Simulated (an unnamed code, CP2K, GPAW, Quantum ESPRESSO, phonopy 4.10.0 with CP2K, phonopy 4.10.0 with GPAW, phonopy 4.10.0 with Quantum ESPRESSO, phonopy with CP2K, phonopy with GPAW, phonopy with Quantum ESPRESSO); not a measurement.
# LiSc (Pm-3m): zone-centre modes from displaced atoms

Wanted: relaxed cell and Γ modes of LiSc (Pm-3m), from more than one program.

Method: DFT LDA, scalar-relativistic, plane waves, PAW (first level), in the unnamed code.

The structure was built from a prototype and need not be the compound's stable phase.

## Step 1: The structure

The structure is cubic, space group Pm-3m (No. 221). The conventional cell has a = 3.522 Å, b = 3.522 Å, c = 3.522 Å, α = 90.00°, β = 90.00°, γ = 90.00°. Nearest to Li lie 8 Sc at 3.05 Å. Sc has 8 Li at 3.05 Å nearest. Farther neighbours are not listed.

## Step 2: A first look

A cheap run with smearing and empty bands tells whether the crystal has a gap, which sets the smearing width and the k meshes later on.

The input, input.yaml:

```yaml
crystal:
  lattice:
    - [3.52230651, 0.0, 0.0]
    - [0.0, 3.52230651, 0.0]
    - [0.0, 0.0, 3.52230651]
  atoms:
    - { symbol: Li, position: [0.0, 0.0, 0.0] }
    - { symbol: Sc, position: [0.5, 0.5, 0.5] }
kpoints:
  mp_grid: { grid: [6, 6, 6] }
hamiltonian:
  xc: lda
scf:
  occupations: { method: gaussian, width: 0.1 }
output:
  forces: true
  stress: true
  eigenvalues: true
```

Run with:

```sh
dft run input.yaml --threads 2 --pin off --max-ram 5120MiB --backend cpu --events-out ev --progress --plain --runs-dir out
```

Planned after this: relaxation; tight relaxation; linear response in the unnamed code; forces on displaced atoms, Quantum ESPRESSO LDA; force constants by phonopy, Quantum ESPRESSO LDA; the two compared: unnamed-code LDA and Quantum ESPRESSO LDA PseudoDojo 70; displaced cells, GPAW LDA; force constants by phonopy, GPAW LDA; side by side: unnamed-code LDA and GPAW LDA 400; forces on displaced atoms, CP2K GFN1-xTB; force constants by phonopy, CP2K GFN1-xTB; side by side: unnamed-code LDA and CP2K GFN1-xTB; all levels side by side. Settings of the main run: cutoff 420 eV, 12×12×12 k-mesh, Fermi-Dirac occupations, smearing width 0.1 eV.

Q: Predict the highest and lowest optical mode, unnamed-code LDA; and highest and lowest optical mode, Quantum ESPRESSO LDA PseudoDojo 70.

2 atoms give 6 modes, of which three are translations at zero and 3 are optical. In the optical mode the centre of mass rests, so Li takes the share M(Sc)/(M(Li) + M(Sc)) = 87 % of the kinetic energy. With unnamed-code LDA the optical modes of LiSc at the zone centre lie at 372 cm⁻¹, so it is stable at Γ.

```
volume per atom                                                     : 19.6 Å³
highest and lowest optical mode, unnamed-code LDA                         : 372 and 372 cm⁻¹
highest and lowest optical mode, Quantum ESPRESSO LDA PseudoDojo 70 : 372 and 372 cm⁻¹
highest and lowest optical mode, GPAW LDA 400                       : 373 and 373 cm⁻¹
highest and lowest optical mode, CP2K GFN1-xTB                      : 154 and 154 cm⁻¹
highest optical zone-centre mode (no LO-TO term) (first level)      : 371.6 cm⁻¹
```

In the first level's cell, Quantum ESPRESSO LDA PseudoDojo 70 misses unnamed-code LDA by 0.073 %, and CP2K GFN1-xTB, the farthest of those kept, misses it by 59 % of its highest frequency (root mean square). Of the further levels Quantum ESPRESSO LDA PseudoDojo 70 and GPAW LDA 400 stand closest, 0.33 % apart by the same measure. Where modes are paired by rank, a crossing of modes can hide larger changes than these shares show. Run on this crystal but set aside and not shown: CP2K LDA DZVP-MOLOPT-SR-GTH (Gaussian sets with semicore s-block shells gave wrong forces in tests; it missed the first level by 0.38 % in the root mean square). No row of the table has an imaginary mode at the zone centre; other wavevectors were not solved. Fitted and semiempirical models are trusted only near the systems that they were fitted to. These are harmonic frequencies at zero temperature: anharmonic shifts and linewidths and thermal expansion are left out. In a metal the frequencies hang on the k mesh and the smearing, most of all near Kohn anomalies. The structure is a hypothetical one, built on a prototype. The electrons are smeared by 0.0999611 and 0.1 eV in the forces, which acts like an electron temperature; in a metal or semimetal, modes can move by several per cent with it and with the k mesh.

Wall times in the study that this comes from, which may hold more runs than are used here (LiSc, 2 atoms), on shared hosts:

| program | run | level | k-mesh | cutoff | supercell | hardware | runs | wall time |
| --- | --- | --- | --- | --- | --- | --- | --- | --- |
| unnamed code | SCF | LDA | 6×6×6 | 420 eV | – | 2 threads of Arm Neoverse V2 | 1 | 0.42 s |
| unnamed code | cell relaxation | LDA | 10×10×10 | 420 eV | – | 2 threads of Arm Neoverse V2 | 2 | 1.7 to 3.9 s each |
| unnamed code | cell relaxation | LDA | 12×12×12 | 420 eV | – | 2 threads of Arm Neoverse V2 | 1 | 3.2 s |
| unnamed code | DFPT phonons | LDA | 12×12×12 | 420 eV | – | 2 threads of Arm Neoverse V2 | 1 | 9.4 s |

[Host names and launcher messages were left out of these logs when they were recorded.]

[Logs are printed without paths, hosts, clocks, repeated set-up lines and the standing remarks that a program may print on its own settings, such as how far it seeks lower states.]

[Hosts, paths, dates, database ids (printed as entryN), source tags and the programs' standing remarks are cut or masked in the printed files.]

[This study's Quantum ESPRESSO runs used version 7.5.]
